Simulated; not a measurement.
# How settings change the result for random wurtzite alloy of AlN and GaN (72 atoms)

Aim: see how far forces, energy, pressure and gap of random wurtzite alloy of AlN and GaN (72 atoms) move when the settings change, and what each change costs. A setting counts as converged where the r.m.s. difference of forces stays under 1 % of the r.m.s. force.

Program: an electronic-structure code. Level of theory: Kohn-Sham DFT, PBE, PAW (set soft_2), plane waves. Results are calculated unless marked as measured.

Report form: the programs' logs are mostly left out.

### Step 1. The starting structure

The cell holds 72 atoms: 18 Ga, 36 N and 18 Al. Cell: a = 9.451 Å, b = 9.452 Å, c = 10.167 Å, α = 90.0°, β = 90.0°, γ = 120.0°. It derives from AlN (wurtzite) and GaN, repeated 3×3×2. Wurtzite AlN, 3 x 3 x 2 conventional cells, 18 of 36 Al sites given to Ga at random (x = 0.500), lattice by Vegard's rule (a = 3.151 Å, c = 5.083 Å); not relaxed, displaced by a Gaussian of 0.02 Å.

Limits known from the start: The host structure and its lattice constant were typed by rule, without a check against the phase diagram. Only the Γ point is sampled, in a cell whose shortest periodic width is 8 Å.

### Step 2. Plane-wave single point

This run is the reference for what follows, at a cutoff of 420 eV.

input.yaml

```yaml
crystal:
  lattice:
    - [9.4515, 0.0, 0.0]
    - [-4.72575, 8.18524, 0.0]
    - [0.0, 0.0, 10.167]
  atoms:
    - { symbol: Ga, position: [0.00176, 0.00211, 0.00106] }
    - { symbol: "N", position: [0.11097, 0.2251, 0.06062] }
    - { symbol: Al, position: [0.11106, 0.22216, 0.24812] }
    - { symbol: "N", position: [0.99676, 0.00158, 0.30909] }
    [... 62 atom lines left out ...]
    - { symbol: Ga, position: [0.77632, 0.88645, 0.24942] }
    - { symbol: "N", position: [0.66815, 0.66564, 0.31002] }
    - { symbol: Al, position: [0.66676, 0.66091, 0.50286] }
    - { symbol: "N", position: [0.78007, 0.88809, 0.5565] }
    - { symbol: Ga, position: [0.77718, 0.88965, 0.74874] }
    - { symbol: "N", position: [0.66421, 0.66569, 0.81029] }
kpoints:
  mp_grid: { grid: [1, 1, 1] }
hamiltonian:
  xc: pbe
scf:
  occupations: { method: fixed }
output:
  forces: true
  stress: true
  populations: true
  dos:
    method: { smearing: { sigma: 0.1 } }
    de: 0.1
    projected: { site_lists: { Al: [Al], Ga: [Ga], "N": ["N"] } }
  eigenvalues: true
  bader: true
  write_density: true
  write_potential: true
  volumetric_format: npy
  elf: true
```

The run is started by

```console
> dft run input.yaml --threads 4 --pin off --max-ram 8192MiB --backend cpu --events-out ev --progress --plain --runs-dir out
```

Wall time 3.4 min (4 threads of Arm Neoverse V2, shared host); peak memory 1 GiB; 13 min of CPU time.

Numbers from this run:

* free energy: -91652.4203 eV
* free energy per atom: -1272.9503 eV/atom
* SCF cycles: 8
* pressure: 5.511 GPa
* r.m.s. force component: 0.5859 eV/Å
* longest force: 1.812 eV/Å
* Fermi energy: 8.625 eV
* gap (highest filled to lowest empty level): 2.896 eV
* spilling of the projection: 0.003926

The r.m.s. force component of 0.59 eV/Å and the pressure of 5.5 GPa set the scale for the differences below.

### Step 3. Cutoff 300 eV

A lower cutoff means fewer plane waves; the question is what that does to the forces. It goes from 420 to 300 eV.

Changes to input.yaml since step 2:

```diff
@@ -22,6 +22,3 @@
   eigenvalues: true
-  bader: true
-  write_density: true
-  write_potential: true
-  volumetric_format: npy
-  elf: true
+basis:
+  ecutwfc: "300 eV"
```

Elapsed: 6.2 s, on 4 threads; peak memory 0.76 GiB; 21 s of CPU time.

The program notes that the cutoff lies under the one recommended for these potentials.

Forces differ from the reference by 31 meV/Å r.m.s., 5.3 % of their size, far over a tolerance of 1 %; the energy by +158 meV/atom, the pressure by -0.046 GPa and the gap by -0.026 eV. The setting is coarser than the default on purpose.

### Step 4. Own harder PAW set (1020 eV)

Another set of potentials is tried, to see how much of the result hangs on them. The valence count goes from 468 to 756 electrons, so the frozen core changes too. Besides, the cutoff goes from 420 to 1020 eV.

This step: Kohn-Sham DFT, PBE, PAW (dft set), plane waves.

input.yaml, the sections that differ from step 3:

```yaml
hamiltonian:
  xc: pbe
  pseudopotentials: { kind: paw, source: dft }
output:
  forces: true
  stress: true
  populations: true
  dos:
    method: { smearing: { sigma: 0.08 } }
    de: 0.1
    projected: { site_lists: { Al: [Al], Ga: [Ga], "N": ["N"] } }
  eigenvalues: true
# crystal, kpoints, scf: as in step 3
# basis: removed
```

Wall time 54 s (4 threads); peak memory 4.3 GiB; 3.5 min of CPU time.

Keys that differ from the reference: hamiltonian.pseudopotentials.kind = "paw" and hamiltonian.pseudopotentials.source = "dft".

Forces differ from the reference by 1.4 meV/Å r.m.s., 0.23 % of their size; the pressure by -0.11 GPa and the gap by +0.014 eV.

### Step 5. Functional revPBE

This functional strengthens the gradient correction of exchange, which tends to weaken binding against PBE.

This step: Kohn-Sham DFT, revPBE, PAW (set soft_2), plane waves.

input.yaml, the sections that differ from step 4:

```yaml
hamiltonian:
  xc: revpbe
output:
  forces: true
  stress: true
  populations: true
  dos:
    method: { smearing: { sigma: 0.15 } }
    de: 0.1
    projected: { site_lists: { Al: [Al], Ga: [Ga], "N": ["N"] } }
  eigenvalues: true
# crystal, kpoints, scf: as in step 4
```

The job ended after 8.7 s (4 threads; peak memory 1 GiB).

Forces differ from the reference by 12 meV/Å r.m.s., 2.1 % of their size; the pressure by +2.9 GPa and the gap by +0.029 eV.

### Step 6. Functional r2SCAN (500 eV)

The meta-GGA r2SCAN uses the kinetic energy density as well as the density and its gradient. Besides, the cutoff goes from 420 to 500 eV.

This step: Kohn-Sham DFT, r2SCAN, PAW (set soft_2), plane waves.

Changes to input.yaml since step 5:

```diff
@@ -10,3 +10,3 @@
 hamiltonian:
-  xc: revpbe
+  xc: r2scan
 scf:
```

Run time: 24 s. Hardware: 4 threads; peak memory 2.3 GiB; 94 s of CPU time.

Forces differ from the reference by 24 meV/Å r.m.s., 4.1 % of their size; the pressure by -5.4 GPa and the gap by +0.50 eV.

### Step 7. The ladder side by side

Each row is set against the plane-wave reference (Kohn-Sham DFT, PBE, PAW (set soft_2), plane waves; r.m.s. force component 0.586 eV/Å). Energies are set beside the reference only for runs with its functional, potentials and electron count. The program adds a Pulay correction for the finite basis to its stress, so pressure follows the cutoff otherwise than in a code without one. Times are for 4 threads of Arm Neoverse V2, shared host. The reference's time includes Bader charges, ELF and grids, which some other runs skip.

```
                         run  Δ force, r.m.s. (meV/Å)  share of r.m.s. force (%)  Δ energy (meV/atom)  Δ pressure (GPa)  Δ gap (eV)  cycles     time  host memory (GiB)
                   reference                        -                          -                    -                 -           -       8  3.4 min                1.0
               cutoff 300 eV                     31.3                       5.34                  158           -0.0464     -0.0262       9    6.2 s               0.76
own harder PAW set (1020 eV)                     1.36                      0.232                    -            -0.110      0.0144      11     54 s                4.3
           functional revPBE                     12.2                       2.08                    -              2.92      0.0293       9    8.7 s                1.0
  functional r2SCAN (500 eV)                     24.1                       4.11                    -             -5.43       0.504       9     24 s                2.3
```

### Step 8. What the reference run shows

With the settings judged, the reference run is read for its physics.

Length of the force by element:

```
element  coordination  atoms  mean length of the force (eV/Å)  spread   least  most
     Al           all     18                            0.717   0.317   0.191  1.53
     Ga           all     18                            0.635   0.368  0.0417  1.50
      N           all     36                             1.14   0.441   0.272  1.81
```

Löwdin charges by element (they lack the spilled electrons, 0.026 e an atom on average):

```
element  coordination  atoms  mean charge (e)  spread  least    most
     Al           all     18             1.11  0.0094   1.10    1.13
     Ga           all     18            0.782  0.0059  0.772   0.791
      N           all     36           -0.897  0.0715  -1.04  -0.762
```

Charge against the make-up of the first shell:

```
Ga neighbours of N  atoms  mean charge (e)
                 0      3            -1.03
                 1      8           -0.963
                 2     15           -0.899
                 3      6           -0.829
                 4      4           -0.764
```

Bader charges by element:

```
element  coordination  atoms  mean Bader charge (e)  spread  least   most
     Al           all     18                   2.43  0.0048   2.42   2.44
     Ga           all     18                   1.60  0.0093   1.58   1.62
      N           all     36                  -2.02   0.223  -2.44  -1.60
```

States in the cell by windows of 1 eV, zero at the Fermi level; the larger projections on atomic orbitals stand beside the total:

```
from (eV)  to (eV)  total   N p  Al p  Ga p   N s  Ga d
      -17      -16    0.0   0.0   0.0   0.0   0.0   0.0
      -16      -15    8.5   0.0   0.4   0.9   3.8   1.5
      -15      -14   51.7   0.3   3.9   4.3  21.0  19.1
      -14      -13   87.2   1.5   2.0   0.4   5.4  77.2
      -13      -12   77.5   1.1   1.8   1.8   5.6  65.7
      -12      -11   27.0   0.3   1.3   2.5   9.0  13.4
      -11       -7    0.0   0.0   0.0   0.0   0.0   0.0
       -7       -6    4.0   2.2   0.3   0.3   0.0   0.0
       -6       -5   34.2  19.7   1.8   2.1   1.7   0.4
       -5       -4   38.4  23.9   3.9   4.3   1.4   0.4
       -4       -3   17.5  11.6   1.0   0.7   1.7   0.3
       -3       -2   29.3  22.7   2.6   3.0   0.1   0.3
       -2       -1   61.9  51.1   3.9   4.5   0.3   0.8
       -1        0   28.9  26.0   0.7   1.2   0.0   0.5
        0        1    2.0   1.8   0.0   0.0   0.0   0.0
        1        2    0.0   0.0   0.0   0.0   0.0   0.0
        2        3    1.9   0.0   0.0   0.0   0.9   0.0
        3        4    0.1   0.0   0.0   0.0   0.1   0.0
        4        5    7.8   0.8   2.2   1.4   1.2   0.0
```

With fixed occupations the program's Fermi level is the highest filled level; weight inside the gap is the broadening of levels at its edges.

The levels nearest the highest filled one (over half full), pooled over k-points and spins:

```
level less the highest filled one (eV)  occupation
                                -0.567           2
                                -0.450           2
                                -0.391           2
                               -0.0729           2
                               -0.0118           2
                                     0           2
                                  2.90           0
                                  4.88           0
                                  4.93           0
                                  4.96           0
                                  4.97           0
                                  5.02           0
```

ELF in the ac plane at fractional y = 0.000, with atoms of Ga and N and Al within 0.2 Å of it. It is the smooth field of the valence electrons, not physical close to the nuclei.

Ten even steps from '_' (0.02) to '@' (0.87), each cell a mean:
```
____::::--==--..______..----::::..______::::----::..__
::::::..____..==**##**--..____..::::::::::..____..::::
%%##++::__..==%%@@@@@@**::____--**%%%%##++::____--**##
**%%##==..::**%%##++%%%%==..::**%%##**%%%%==..::**%%##
..##%%==..::**%%==::##%%==..::**@@++::##%%==..::**%%++
##%%##--::::==%%%%##%%**--::::==%%%%##%%##--::::==%%%%
****==::::::::==******--::::::::==******--::::::::++**
..........................::..........................
____..--==--::..______..--==--::..______..::==--::..__
....--++****==::......--++****==::......::++****==::..
....::**####==::......::**####==::..__..::++####==::..
..__::==**++--..______::==**++--..______::==****--..__
____::::--::::..____..::::--::::..____..::::----::..__
::::::..____..::::::::::..____..::::::::::..____..::::
####++::__..==**%%%%##++::__..--**%%%%##++::____--**##
**%%%%==..--##%%##++%%%%++..::**%%##++%%%%==..::**%%##
::%%@@**::==%%@@==::##@@##::==%%@@++..##%%==..::##%%==
##@@@@**..==%%@@%%##@@@@**..--%%@@%%##%%##--::::++%%%%
##**++--..::==********++--....==++****++--::::..::++**
........::::..............::::..............::........
____..--====--..____..::==++==::..______..--====::..__
....::++******--..__::++####**==::......--**##**++::..
__..::++##%%##++____..**%%%%##==::..__..--**%%##++::..
..__::==**####--______==####++--..__..__::==##**--..__
```
Columns run along a (9.5 Å), rows up along c (10.2 Å). Atoms in or near the plane, at fractional coordinates: Ga at (0.00, 0.00), N at (0.00, 0.31), Ga at (0.00, 0.50), N at (0.00, 0.81), Al at (0.34, 0.00), N at (0.33, 0.31), Ga at (0.33, 0.50), N at (0.33, 0.81), Ga at (0.67, 0.00), N at (0.67, 0.31), Ga at (0.67, 0.50), N at (0.67, 0.81).

Valence density in the ac plane at fractional y = 0.000, with atoms of Ga and N and Al within 0.2 Å of it. It is the smooth field of the valence electrons, not physical close to the nuclei.

Ten steps, logarithmic in the rise over the least value, from '0' (0 e/Å³) to '9' (37 e/Å³), each cell a mean:
```
852000000000000136852000136
221000001110000012221000012
221000012321000012321000012
432000134432000124432000124
542101134542101134542101134
432111123332111123432111123
111111111111111111111111111
000000000000000000000000000
000000000000000000000000000
110111101111111101110111101
531111124641111125631111124
962111148972111148962111148
852000136852000137852000137
321000012321000012321000012
221000012321000012321000012
432000134432000124442000134
542100134542100134542101134
431100123331000123332111123
110000011110000011111011011
000000000000000000000000000
000000000000000000000000000
110111000000111101111111101
531111100001111124531111124
972111100000111148972111148
```
Columns run along a (9.5 Å), rows up along c (10.2 Å). Atoms in or near the plane, at fractional coordinates: Ga at (0.00, 0.00), N at (0.00, 0.31), Ga at (0.00, 0.50), N at (0.00, 0.81), Al at (0.34, 0.00), N at (0.33, 0.31), Ga at (0.33, 0.50), N at (0.33, 0.81), Ga at (0.67, 0.00), N at (0.67, 0.31), Ga at (0.67, 0.50), N at (0.67, 0.81).

Mean Löwdin charges: Al +1.11, Ga +0.78, N -0.90 e (they miss 0.39 % of the electrons, so they add up to more than the cell's charge). The charge on N changes by +0.066 e for each Ga neighbour that takes the place of another kind, on average. Mean Bader charges: Al +2.43, Ga +1.60, N -2.02 e. The largest share in the top eV of filled states is N p (91 % of the projected weight), and in the lowest eV of empty states N s (48 % of the projected weight).

### Step 9. Local order

These statistics describe the geometry on which the runs were made.

Density 4.74 g/cm³, 10.92 Å³ an atom.

Pair distribution functions g(r), in bins of 0.2 Å:

```
r (Å)  total   N-N  N-Al  N-Ga  Al-Al  Al-Ga  Ga-Ga
 1.80   0.96  0.00  1.93  1.93   0.00   0.00   0.00
 2.00   3.75  0.00  7.50  7.50   0.00   0.00   0.00
 2.20   0.00  0.00  0.00  0.00   0.00   0.00   0.00
 2.40   0.00  0.00  0.00  0.00   0.00   0.00   0.00
 2.60   0.00  0.00  0.00  0.00   0.00   0.00   0.00
 2.80   0.00  0.00  0.00  0.00   0.00   0.00   0.00
 3.00   0.67  1.12  0.00  0.10   1.64   1.33   1.43
 3.20   5.07  9.48  0.87  0.77   9.57   8.69   9.72
 3.40   0.00  0.00  0.00  0.00   0.00   0.00   0.00
 3.60   1.81  0.00  3.69  3.55   0.00   0.00   0.00
 3.80   1.06  0.00  2.05  2.19   0.00   0.00   0.00
 4.00   0.00  0.00  0.00  0.00   0.00   0.00   0.00
 4.20   0.00  0.00  0.00  0.00   0.00   0.00   0.00
 4.40   2.55  2.63  2.41  2.54   2.46   2.80   2.45
 4.60   0.09  0.02  0.21  0.09   0.00   0.05   0.00
 4.80   1.62  0.00  3.24  3.26   0.00   0.00   0.00
 5.00   0.31  0.51  0.10  0.08   0.68   0.49   0.53
 5.20   0.07  0.17  0.00  0.00   0.07   0.11   0.22
 5.40   2.54  5.07  0.00  0.00   4.04   6.15   3.97
 5.60   0.11  0.21  0.00  0.03   0.13   0.22   0.19
 5.80   1.17  0.00  2.35  2.31   0.00   0.00   0.00
 6.00   1.83  2.92  0.73  0.73   3.03   2.81   3.02
 6.20   0.59  0.59  0.49  0.64   0.69   0.54   0.83
 6.40   0.73  0.72  0.83  0.69   0.77   0.62   0.63
 6.60   1.81  0.00  3.60  3.62   0.00   0.00   0.00
 6.80   0.28  0.00  0.57  0.55   0.00   0.00   0.00
 7.00   1.65  2.11  1.21  1.21   1.92   2.25   1.87
 7.20   0.14  0.00  0.24  0.27   0.04   0.02   0.08
```

Bonds by pair of elements; cutoffs follow the first minimum of g(r), held within bounds set by covalent radii, and pairs that aren't listed don't count as bonded:

```
pair A-B  cutoff (Å)  bonds  mean length (Å)  spread (Å)  shortest (Å)  B about A  A about B
    N-Al        2.38     72             1.92       0.027          1.85          2          4
    N-Ga        2.38     72             1.92       0.025          1.85          2          4
```

How many atoms have how many bonded neighbours:

```
element  mean   4
     Al     4  18
     Ga     4  18
      N     4  36
```

Rings of the network by King's shortest-path rule, up to 12 atoms, one path for each pair of neighbours; H, halogens, alkali and alkaline-earth atoms are left out, and the last column divides by all other atoms, bonded or not:

```
ring size (atoms)  rings  per network atom
                6    142              1.97
```

First main peaks of g(r), for some of the pairs, lie near 3.14 Å (N-N), 1.92 Å (N-Al), 1.92 Å (N-Ga), 3.14 Å (Al-Al), 3.13 Å (Al-Ga) and 3.14 Å (Ga-Ga). By these cutoffs all Al atoms have 4, all Ga atoms have 4 and all N atoms have 4 bonded neighbours. All rings counted have 6 atoms.

Local excerpt of 10 atoms (numbers count through the whole input) about N24, which bears the longest force; x, y, z are measured from there.

```
atom      x      y      z  distance (Å)  bonds  Löwdin charge (e)     Fx     Fy  Fz (eV/Å)
 N24   0.00   0.00   0.00          0.00      4              -0.89  -0.26  -1.74      -0.45
Ga23   0.03   1.80  -0.59          1.89      4               0.79  -0.68   0.26       0.32
Al15   1.55  -0.97  -0.58          1.92      4               1.12   0.45   0.80      -0.02
Ga17  -0.03  -0.04   1.93          1.93      4               0.77   0.07   0.47       0.11
Al63  -1.59  -0.94  -0.59          1.94      4               1.12   0.35  -0.01       0.48
 N22   0.01   1.79  -2.49          3.07      4              -0.77  -0.17  -0.02      -0.56
 N62  -1.57  -0.92  -2.50          3.10      4              -0.91  -1.31  -0.64       0.89
Ga21  -0.04  -0.05  -3.10          3.10      4               0.78   1.14   0.65      -0.72
 N14   1.57  -0.95  -2.50          3.10      4              -0.90   0.72   0.80       0.59
 N18   0.00   1.78   2.55          3.11      4              -0.88   0.88   0.65       1.05
```

The column of bonds counts only the pairs N-Al within 2.38 Å, N-Ga within 2.38 Å; other neighbours, such as metal atoms beside each other in a compound, aren't counted, and periodic images can show an atom twice.

### Step 10. Outcome

```yaml
free_energy_per_atom: -1272.9503 eV/atom
density: 4.739 g/cm³
pressure: 5.511 GPa
r_m_s_force_component: 0.5859 eV/Å
spacing_of_highest_filled_and_lowest_empty_level: 2.896 eV
wall_time_of_the_5_dft_runs: 5 min
```

In words: No finished run tests a higher cutoff or a denser k-mesh on its own, so convergence there is open. Of the numerical variants, cutoff 300 eV (5.3 %) lies over 1 %. Among the changes of functional, dispersion, potentials or spin set against this reference, functional r2SCAN (500 eV) moves the forces most, by 24 meV/Å r.m.s. (4.1 %).

The highest filled and lowest empty levels differ by 2.90 eV at Γ alone; the mesh holds the band edges only if they fold onto it, so the gap at this level can be narrower or closed, while semilocal functionals tend to narrow gaps against experiment. With the cutoffs above, all Al atoms have 4, all Ga atoms have 4 and all N atoms have 4 bonded neighbours.

Caveats: The geometry was built by rule, was displaced at random and isn't relaxed at this level: its force components are 0.59 eV/Å r.m.s. The pressure of 5.5 GPa belongs to a cell and atoms that aren't relaxed at this level.

[Logs are printed without paths, hosts, clocks, repeated set-up lines and the standing remarks that a program may print on its own settings, such as how far it seeks lower states.]

[Hosts, paths, dates, database ids (printed as entryN), source tags and the programs' standing remarks are cut or masked in the printed files.]
